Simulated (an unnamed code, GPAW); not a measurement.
# 1T-HfSeTe under 1T-MgBr2, AA: converging a work function, part 2 of 3

Aim: the settings at which the work function of 1T-HfSeTe under 1T-MgBr2, AA stops moving.

GPAW 26.7.0 and the unnamed code; unnamed-code plane waves; layer without images along its normal, relaxation of atoms and in-plane cell, with D3(BJ) dispersion (the session's first sound run).

So far. Step 2 (Relaxation): The relaxation lowered the energy of the cell by 0.721 eV.

## (3) The slab's potential

The work function is the vacuum plateau of the electrostatic potential less the Fermi level; a dipole layer lets the two faces have plateaus of their own.

This step: GPAW, PAW setups; slab in vacuum (GPAW 26.7.0).

The cell differs from the one that the last finished run ended in (c 42.354 → 27.515 Å).

run.py reads:

```python
import json
import numpy as np
from ase import Atoms
from gpaw import GPAW, PW

slab = Atoms(
    ['Te', 'Hf', 'Se', 'Br', 'Mg', 'Br'],
    positions=[
        [1.90844, 1.10184, 9.00000],
        [0.00000, 0.00000, 10.87443],
        [-0.00000, 2.20367, 12.36716],
        [1.90844, 1.10184, 15.48612],
        [-0.00000, 0.00000, 16.99739],
        [-0.00000, 2.20367, 18.51539]],
    cell=[[3.81687, -0.0, 0.0], [-1.90844, 3.30551, 0.0], [0.0, 0.0, 27.5154]],
    pbc=[True, True, False])

slab.calc = GPAW(mode=PW(400), xc='PBE', kpts={'size': (9, 9, 1), 'gamma': True},
                 occupations={'name': 'fermi-dirac', 'width': 0.05}, nbands='200%',
                 convergence={'density': 1e-05}, maxiter=200,
                 poissonsolver={'dipolelayer': 'xy'},
                 symmetry={'tolerance': 1e-3}, txt='slab.txt')
result = {}
energy = slab.get_potential_energy()
fermi = slab.calc.get_fermi_level()
v = slab.calc.get_electrostatic_potential().mean((0, 1)) - fermi
n = slab.calc.get_pseudo_density().mean((0, 1))
L = slab.cell[2, 2]
z = np.arange(len(v)) * L / len(v)
low, high = slab.positions[:, 2].min(), slab.positions[:, 2].max()
below, above = np.interp([low - 6.8, high + 6.8], z, v)
slopes = [np.interp(x, z, np.gradient(v, z)) for x in (low - 6.8, high + 6.8)]
eps = np.array([[slab.calc.get_eigenvalues(k, s) for k in range(len(slab.calc.get_ibz_k_points()))]
                for s in range(slab.calc.get_number_of_spins())]) - fermi
top, bottom = eps[eps < 0].max(), eps[eps > 0].min()
dipole = slab.get_dipole_moment()[2]
print(f'energy {energy:.4f} eV, Fermi level {fermi:.4f} eV, dipole {dipole:.5f} e A')
print(f'potential 6.8 A off the faces, from the Fermi level: lower {below:.4f} eV, upper {above:.4f} eV')
print(f'slope of the potential there: lower {slopes[0]:.5f}, upper {slopes[1]:.5f} eV/A')
print(f'nearest levels on the mesh: {top:.4f} and {bottom:.4f} eV')
print('magnetic moment', round(slab.get_magnetic_moment(), 3))
result.update(energy=energy, fermi=fermi, dipole=dipole, below=below, above=above, slopes=slopes, edges=[top, bottom],
              z=z.tolist(), v=v.tolist(), n=n.tolist(), positions=slab.positions.tolist(),
              forces=slab.get_forces(apply_constraint=False).tolist(), moments=slab.get_magnetic_moments().tolist())
json.dump(result, open('result.json', 'w'))
```

On the command line:

```bash
$ OMP_NUM_THREADS=1 OPENBLAS_NUM_THREADS=1 python run.py
```

The log of the run:

```text
energy -26.7025 eV, Fermi level -0.1189 eV, dipole 0.00188 e A
potential 6.8 A off the faces, from the Fermi level: lower 4.7648 eV, upper 4.7321 eV
slope of the potential there: lower 0.00005, upper -0.00002 eV/A
nearest levels on the mesh: -0.2385 and 0.0378 eV
magnetic moment 0.0
```

Numbers from this step:

| Property | Result |
| --- | --- |
| dipole along the normal | 0.001875 e·Å |
| levels nearest the Fermi level on the mesh | -0.2385, 0.03782 eV from the Fermi level |
| upper work function | 4.732 eV |
| lower work function | 4.765 eV |

The electrostatic potential energy of an electron (without an applied field's), less the Fermi level, planar mean oscillates, so the rows of the table below give means over windows of 1 Å about each position, cut where the curve ends. Its maxima inside the range that stand out by 2 % of the span (Å: eV): 9.9: -3.75, 11.7: -6.62, 14.0: 4.06, 16.3: -3.21, 17.6: -3.16. Its minima: 9.0: -17.0, 10.9: -16.0, 12.4: -15.2, 15.5: -12.8, 17.0: -6.76, 18.5: -12.8.

Electrostatic potential energy of an electron (without an applied field's), less the Fermi level, planar mean against z; means over each step:

| z (Å) | electrostatic potential energy of an electron (without an applied field's), less the Fermi level, planar mean (eV) |
| --- | --- |
| 0 | 4.76 |
| 1 | 4.76 |
| 2 | 4.76 |
| 3 | 4.76 |
| 4 | 4.76 |
| 5 | 4.76 |
| 6 | 4.75 |
| 7 | 4.49 |
| 8 | 0.450 |
| 9 | -13.2 |
| 10 | -5.98 |
| 11 | -13.0 |
| 12 | -10.4 |
| 13 | -2.76 |
| 14 | 3.71 |
| 15 | -4.58 |
| 16 | -6.86 |
| 17 | -5.43 |
| 18 | -6.78 |
| 19 | -4.54 |
| 20 | 4.14 |
| 21 | 4.71 |
| 22 | 4.73 |
| 23 | 4.73 |
| 24 | 4.73 |
| 25 | 4.73 |
| 26 | 4.73 |
| 27 | 4.73 |

The pseudo valence density, planar mean oscillates, so the rows of the table below give means over windows of 1 Å about each position, cut where the curve ends. Its maxima inside the range that stand out by 2 % of the span (Å: e/Å³): 8.4: 0.248, 9.7: 0.313, 11.0: 0.821, 12.7: 0.297, 15.9: 0.349, 17.0: 1.12, 18.1: 0.344. Its minima: 9.0: 0.102, 9.9: 0.288, 12.5: 0.202, 14.0: 0.0373, 16.3: 0.242, 17.6: 0.239.

Pseudo valence density, planar mean against z; means over each step:

| z (Å) | pseudo valence density, planar mean (e/Å³) |
| --- | --- |
| 5 | 4.4e-5 |
| 6 | 7.5e-4 |
| 7 | 0.0126 |
| 8 | 0.139 |
| 9 | 0.195 |
| 10 | 0.343 |
| 11 | 0.658 |
| 12 | 0.327 |
| 13 | 0.204 |
| 14 | 0.0589 |
| 15 | 0.257 |
| 16 | 0.310 |
| 17 | 0.695 |
| 18 | 0.311 |
| 19 | 0.256 |
| 20 | 0.0354 |
| 21 | 0.00145 |
| 22 | 5.7e-5 |

Force by atom:

| atom | x (eV/Å) | y (eV/Å) | z (eV/Å) | size |
| --- | --- | --- | --- | --- |
| Te1 | 0.0000 | 0.0000 | -0.0859 | 0.0859 |
| Hf2 | 0.0000 | 0.0000 | -0.0788 | 0.0788 |
| Se3 | 0.0000 | 0.0000 | 0.0043 | 0.0043 |
| Br4 | 0.0000 | 0.0000 | 0.0366 | 0.0366 |
| Mg5 | 0.0000 | 0.0000 | 0.0448 | 0.0448 |
| Br6 | 0.0000 | 0.0000 | 0.0792 | 0.0792 |

The potential is flat to 4.9e-5 eV/Å where it is read, so the vacuum is wide enough. The geometry is the other program's minimum (found with a dispersion term); here the largest force on a free atom is 0.086 eV/Å.

## (4) Cutoff 200

The cutoff limits how sharply the smooth valence waves can vary, which tells mostly near the atoms.

run.py, as its differences from that of step 3:

```diff
@@ -17,3 +17,3 @@
 
-slab.calc = GPAW(mode=PW(400), xc='PBE', kpts={'size': (9, 9, 1), 'gamma': True},
+slab.calc = GPAW(mode=PW(200), xc='PBE', kpts={'size': (9, 9, 1), 'gamma': True},
                  occupations={'name': 'fermi-dirac', 'width': 0.05}, nbands='200%',
```

The log of the run:

```text
energy -25.6144 eV, Fermi level -0.1133 eV, dipole 0.00125 e A
potential 6.8 A off the faces, from the Fermi level: lower 4.7601 eV, upper 4.7318 eV
slope of the potential there: lower -0.00033, upper -0.00021 eV/A
nearest levels on the mesh: -0.2393 and 0.0378 eV
magnetic moment 0.0
```

The run finished. A setting was moved off its sound value on purpose, so it serves as a test and not as the result.

The fault put into the input: a cutoff under that of the base run: the energy of the cell lies 1.1 eV from the base value (ecut = 200).

Side by side:

| quantity | this run | sound run | difference |
| --- | --- | --- | --- |
| upper work function (eV) | 4.7318 | 4.7321 | -3.6e-4 |
| lower work function (eV) | 4.7601 | 4.7648 | -0.00477 |

## (5) Cutoff 300

The cutoff limits how sharply the smooth valence waves can vary, which tells mostly near the atoms.

run.py, as its differences from that of step 4:

```diff
@@ -17,3 +17,3 @@
 
-slab.calc = GPAW(mode=PW(200), xc='PBE', kpts={'size': (9, 9, 1), 'gamma': True},
+slab.calc = GPAW(mode=PW(300), xc='PBE', kpts={'size': (9, 9, 1), 'gamma': True},
                  occupations={'name': 'fermi-dirac', 'width': 0.05}, nbands='200%',
```

The log of the run:

```text
energy -26.4221 eV, Fermi level -0.1173 eV, dipole 0.00153 e A
potential 6.8 A off the faces, from the Fermi level: lower 4.7633 eV, upper 4.7315 eV
slope of the potential there: lower -0.00023, upper -0.00023 eV/A
nearest levels on the mesh: -0.2383 and 0.0378 eV
magnetic moment 0.0
```

The run finished. A setting was moved off its sound value on purpose, so it serves as a test and not as the result.

The fault put into the input: a cutoff under that of the base run: the energy of the cell lies 0.28 eV from the base value (ecut = 300).

The two runs compared:

| quantity | this run | sound run | difference |
| --- | --- | --- | --- |
| upper work function (eV) | 4.7315 | 4.7321 | -6.1e-4 |
| lower work function (eV) | 4.7633 | 4.7648 | -0.00151 |

## (6) Cutoff 700: ecut = 700

The cutoff limits how sharply the smooth valence waves can vary, which tells mostly near the atoms.

run.py, as its differences from that of step 5:

```diff
@@ -17,3 +17,3 @@
 
-slab.calc = GPAW(mode=PW(300), xc='PBE', kpts={'size': (9, 9, 1), 'gamma': True},
+slab.calc = GPAW(mode=PW(700), xc='PBE', kpts={'size': (9, 9, 1), 'gamma': True},
                  occupations={'name': 'fermi-dirac', 'width': 0.05}, nbands='200%',
```

The log of the run:

```text
energy -26.7863 eV, Fermi level -0.1190 eV, dipole 0.00197 e A
potential 6.8 A off the faces, from the Fermi level: lower 4.7657 eV, upper 4.7311 eV
slope of the potential there: lower 0.00005, upper -0.00006 eV/A
nearest levels on the mesh: -0.2385 and 0.0378 eV
magnetic moment 0.0
```

Numbers from this step:

```yaml
dipole_along_the_normal: 0.001969 e·Å
levels_nearest_the_fermi_level_on_the_mesh: -0.2385, 0.03781 eV from the Fermi level
upper_work_function: 4.731 eV
lower_work_function: 4.766 eV
```

The electrostatic potential energy of an electron (without an applied field's), less the Fermi level, planar mean oscillates, so the rows of the table below give means over windows of 1 Å about each position, cut where the curve ends. Its maxima inside the range that stand out by 2 % of the span (Å: eV): 9.9: -3.73, 11.7: -6.61, 13.9: 4.06, 16.3: -3.24, 17.7: -3.14. Its minima: 9.0: -17.0, 10.9: -16.1, 12.4: -15.2, 15.5: -12.8, 17.0: -6.74, 18.5: -12.8.

Table of electrostatic potential energy of an electron (without an applied field's), less the Fermi level, planar mean by z; means over each step:

| z (Å) | electrostatic potential energy of an electron (without an applied field's), less the Fermi level, planar mean (eV) |
| --- | --- |
| 0 | 4.76 |
| 1 | 4.77 |
| 2 | 4.77 |
| 3 | 4.77 |
| 4 | 4.77 |
| 5 | 4.76 |
| 6 | 4.75 |
| 7 | 4.49 |
| 8 | 0.451 |
| 9 | -13.2 |
| 10 | -6.00 |
| 11 | -13.0 |
| 12 | -10.5 |
| 13 | -2.74 |
| 14 | 3.72 |
| 15 | -4.60 |
| 16 | -6.85 |
| 17 | -5.42 |
| 18 | -6.79 |
| 19 | -4.54 |
| 20 | 4.15 |
| 21 | 4.71 |
| 22 | 4.73 |
| 23 | 4.73 |
| 24 | 4.73 |
| 25 | 4.73 |
| 26 | 4.73 |
| 27 | 4.73 |

The pseudo valence density, planar mean oscillates, so the rows of the table below give means over windows of 1 Å about each position, cut where the curve ends. Its maxima inside the range that stand out by 2 % of the span (Å: e/Å³): 8.5: 0.260, 9.5: 0.314, 10.8: 0.824, 12.8: 0.302, 15.9: 0.351, 17.0: 1.11, 18.2: 0.352. Its minima: 9.0: 0.0995, 10.0: 0.287, 12.4: 0.194, 13.9: 0.0371, 16.4: 0.241, 17.7: 0.243.

Pseudo valence density, planar mean against z; means over each step:

| z (Å) | pseudo valence density, planar mean (e/Å³) |
| --- | --- |
| 5 | 4.3e-5 |
| 6 | 7.2e-4 |
| 7 | 0.0124 |
| 8 | 0.140 |
| 9 | 0.194 |
| 10 | 0.340 |
| 11 | 0.663 |
| 12 | 0.324 |
| 13 | 0.205 |
| 14 | 0.0572 |
| 15 | 0.258 |
| 16 | 0.308 |
| 17 | 0.701 |
| 18 | 0.307 |
| 19 | 0.258 |
| 20 | 0.0337 |
| 21 | 0.00138 |
| 22 | 5.7e-5 |

Force by atom:

| atom | x (eV/Å) | y (eV/Å) | z (eV/Å) | size |
| --- | --- | --- | --- | --- |
| Te1 | 0.0000 | 0.0000 | -0.0826 | 0.0826 |
| Hf2 | 0.0000 | 0.0000 | -0.0820 | 0.0820 |
| Se3 | 0.0000 | 0.0000 | 0.0044 | 0.0044 |
| Br4 | 0.0000 | 0.0000 | 0.0370 | 0.0370 |
| Mg5 | 0.0000 | 0.0000 | 0.0449 | 0.0449 |
| Br6 | 0.0000 | 0.0000 | 0.0784 | 0.0784 |

The upper face's work function is 4.731 eV, against 4.732 eV in the first plane-wave PBE run at this geometry.

## (7) K mesh 3×3

The mesh in the plane samples the bands: a metal's Fermi level needs it dense, and band edges must lie on it.

run.py, as its differences from that of step 6:

```diff
@@ -17,3 +17,3 @@
 
-slab.calc = GPAW(mode=PW(700), xc='PBE', kpts={'size': (9, 9, 1), 'gamma': True},
+slab.calc = GPAW(mode=PW(400), xc='PBE', kpts={'size': (3, 3, 1), 'gamma': True},
                  occupations={'name': 'fermi-dirac', 'width': 0.05}, nbands='200%',
```

The log of the run:

```text
energy -26.2074 eV, Fermi level 0.0137 eV, dipole -0.00838 e A
potential 6.8 A off the faces, from the Fermi level: lower 4.5486 eV, upper 4.6631 eV
slope of the potential there: lower 0.00005, upper -0.00002 eV/A
nearest levels on the mesh: -1.2521 and 0.0458 eV
magnetic moment 0.0
```

The run finished with changed settings (kpts = [3, 3]); it serves as a test.

Side by side:

| quantity | this run | sound run | difference |
| --- | --- | --- | --- |
| dipole along the normal (e·Å) | -0.0083843 | 0.0018751 | -0.0103 |
| upper work function (eV) | 4.6631 | 4.7321 | -0.0691 |
| lower work function (eV) | 4.5486 | 4.7648 | -0.216 |

One result that differs is the lower work function, 4.55 eV against 4.76 eV.

## (8) K mesh 5×5

The mesh in the plane samples the bands: a metal's Fermi level needs it dense, and band edges must lie on it.

run.py, as its differences from that of step 7:

```diff
@@ -17,3 +17,3 @@
 
-slab.calc = GPAW(mode=PW(400), xc='PBE', kpts={'size': (3, 3, 1), 'gamma': True},
+slab.calc = GPAW(mode=PW(400), xc='PBE', kpts={'size': (5, 5, 1), 'gamma': True},
                  occupations={'name': 'fermi-dirac', 'width': 0.05}, nbands='200%',
```

The log of the run:

```text
energy -26.6435 eV, Fermi level -0.0833 eV, dipole -0.00158 e A
potential 6.8 A off the faces, from the Fermi level: lower 4.7030 eV, upper 4.7198 eV
slope of the potential there: lower 0.00005, upper -0.00002 eV/A
nearest levels on the mesh: -0.7564 and 0.0364 eV
magnetic moment 0.0
```

The run finished with changed settings (kpts = [5, 5]); it serves as a test.

The two runs compared:

| quantity | this run | sound run | difference |
| --- | --- | --- | --- |
| upper work function (eV) | 4.7198 | 4.7321 | -0.0123 |
| lower work function (eV) | 4.7030 | 4.7648 | -0.0618 |

The two runs differ clearly in the lower work function: 4.70 eV against 4.76 eV.

## (9) K mesh 14×14: kpts = [14, 14]

The mesh in the plane samples the bands: a metal's Fermi level needs it dense, and band edges must lie on it.

run.py, as its differences from that of step 8:

```diff
@@ -17,3 +17,3 @@
 
-slab.calc = GPAW(mode=PW(400), xc='PBE', kpts={'size': (5, 5, 1), 'gamma': True},
+slab.calc = GPAW(mode=PW(400), xc='PBE', kpts={'size': (14, 14, 1), 'gamma': True},
                  occupations={'name': 'fermi-dirac', 'width': 0.05}, nbands='200%',
```

The log of the run:

```text
energy -26.7018 eV, Fermi level -0.0989 eV, dipole 0.00188 e A
potential 6.8 A off the faces, from the Fermi level: lower 4.7448 eV, upper 4.7120 eV
slope of the potential there: lower 0.00005, upper -0.00002 eV/A
nearest levels on the mesh: -0.0289 and 0.0000 eV
magnetic moment 0.0
```

Numbers from this step:

```yaml
dipole_along_the_normal: 0.001880 e·Å
levels_nearest_the_fermi_level_on_the_mesh: -0.02894, 2.79e-5 eV from the Fermi level
upper_work_function: 4.712 eV
lower_work_function: 4.745 eV
```

The electrostatic potential energy of an electron (without an applied field's), less the Fermi level, planar mean oscillates, so the rows of the table below give means over windows of 1 Å about each position, cut where the curve ends. Its maxima inside the range that stand out by 2 % of the span (Å: eV): 9.9: -3.77, 11.7: -6.64, 14.0: 4.04, 16.3: -3.23, 17.6: -3.18. Its minima: 9.0: -17.0, 10.9: -16.1, 12.4: -15.2, 15.5: -12.8, 17.0: -6.78, 18.5: -12.8.

Electrostatic potential energy of an electron (without an applied field's), less the Fermi level, planar mean against z; means over each step:

z (Å), electrostatic potential energy of an electron (without an applied field's), less the Fermi level, planar mean (eV) and a bar from the least value:
```
        0        4.7 ##############################
        1        4.7 ##############################
        2        4.7 ##############################
        3        4.7 ##############################
        4        4.7 ##############################
        5        4.7 ##############################
        6        4.7 ##############################
        7        4.5 ##############################
        8        0.4 #######################
        9      -13.3 
       10       -6.0 ############
       11      -13.1 
       12      -10.5 #####
       13       -2.8 #################
       14        3.7 ############################
       15       -4.6 ##############
       16       -6.9 ###########
       17       -5.4 #############
       18       -6.8 ###########
       19       -4.6 ##############
       20        4.1 #############################
       21        4.7 ##############################
       22        4.7 ##############################
       23        4.7 ##############################
       24        4.7 ##############################
       25        4.7 ##############################
       26        4.7 ##############################
       27        4.7 ##############################
```

The upper face's work function is 4.712 eV, against 4.732 eV in the first plane-wave PBE run at this geometry.

(Part 2 of 3 ends here.)

[Logs are printed without paths, hosts, clocks, repeated set-up lines and the standing remarks that a program may print on its own settings, such as how far it seeks lower states.]

[Hosts, paths, dates, database ids (printed as entryN), source tags and the programs' standing remarks are cut or masked in the printed files.]
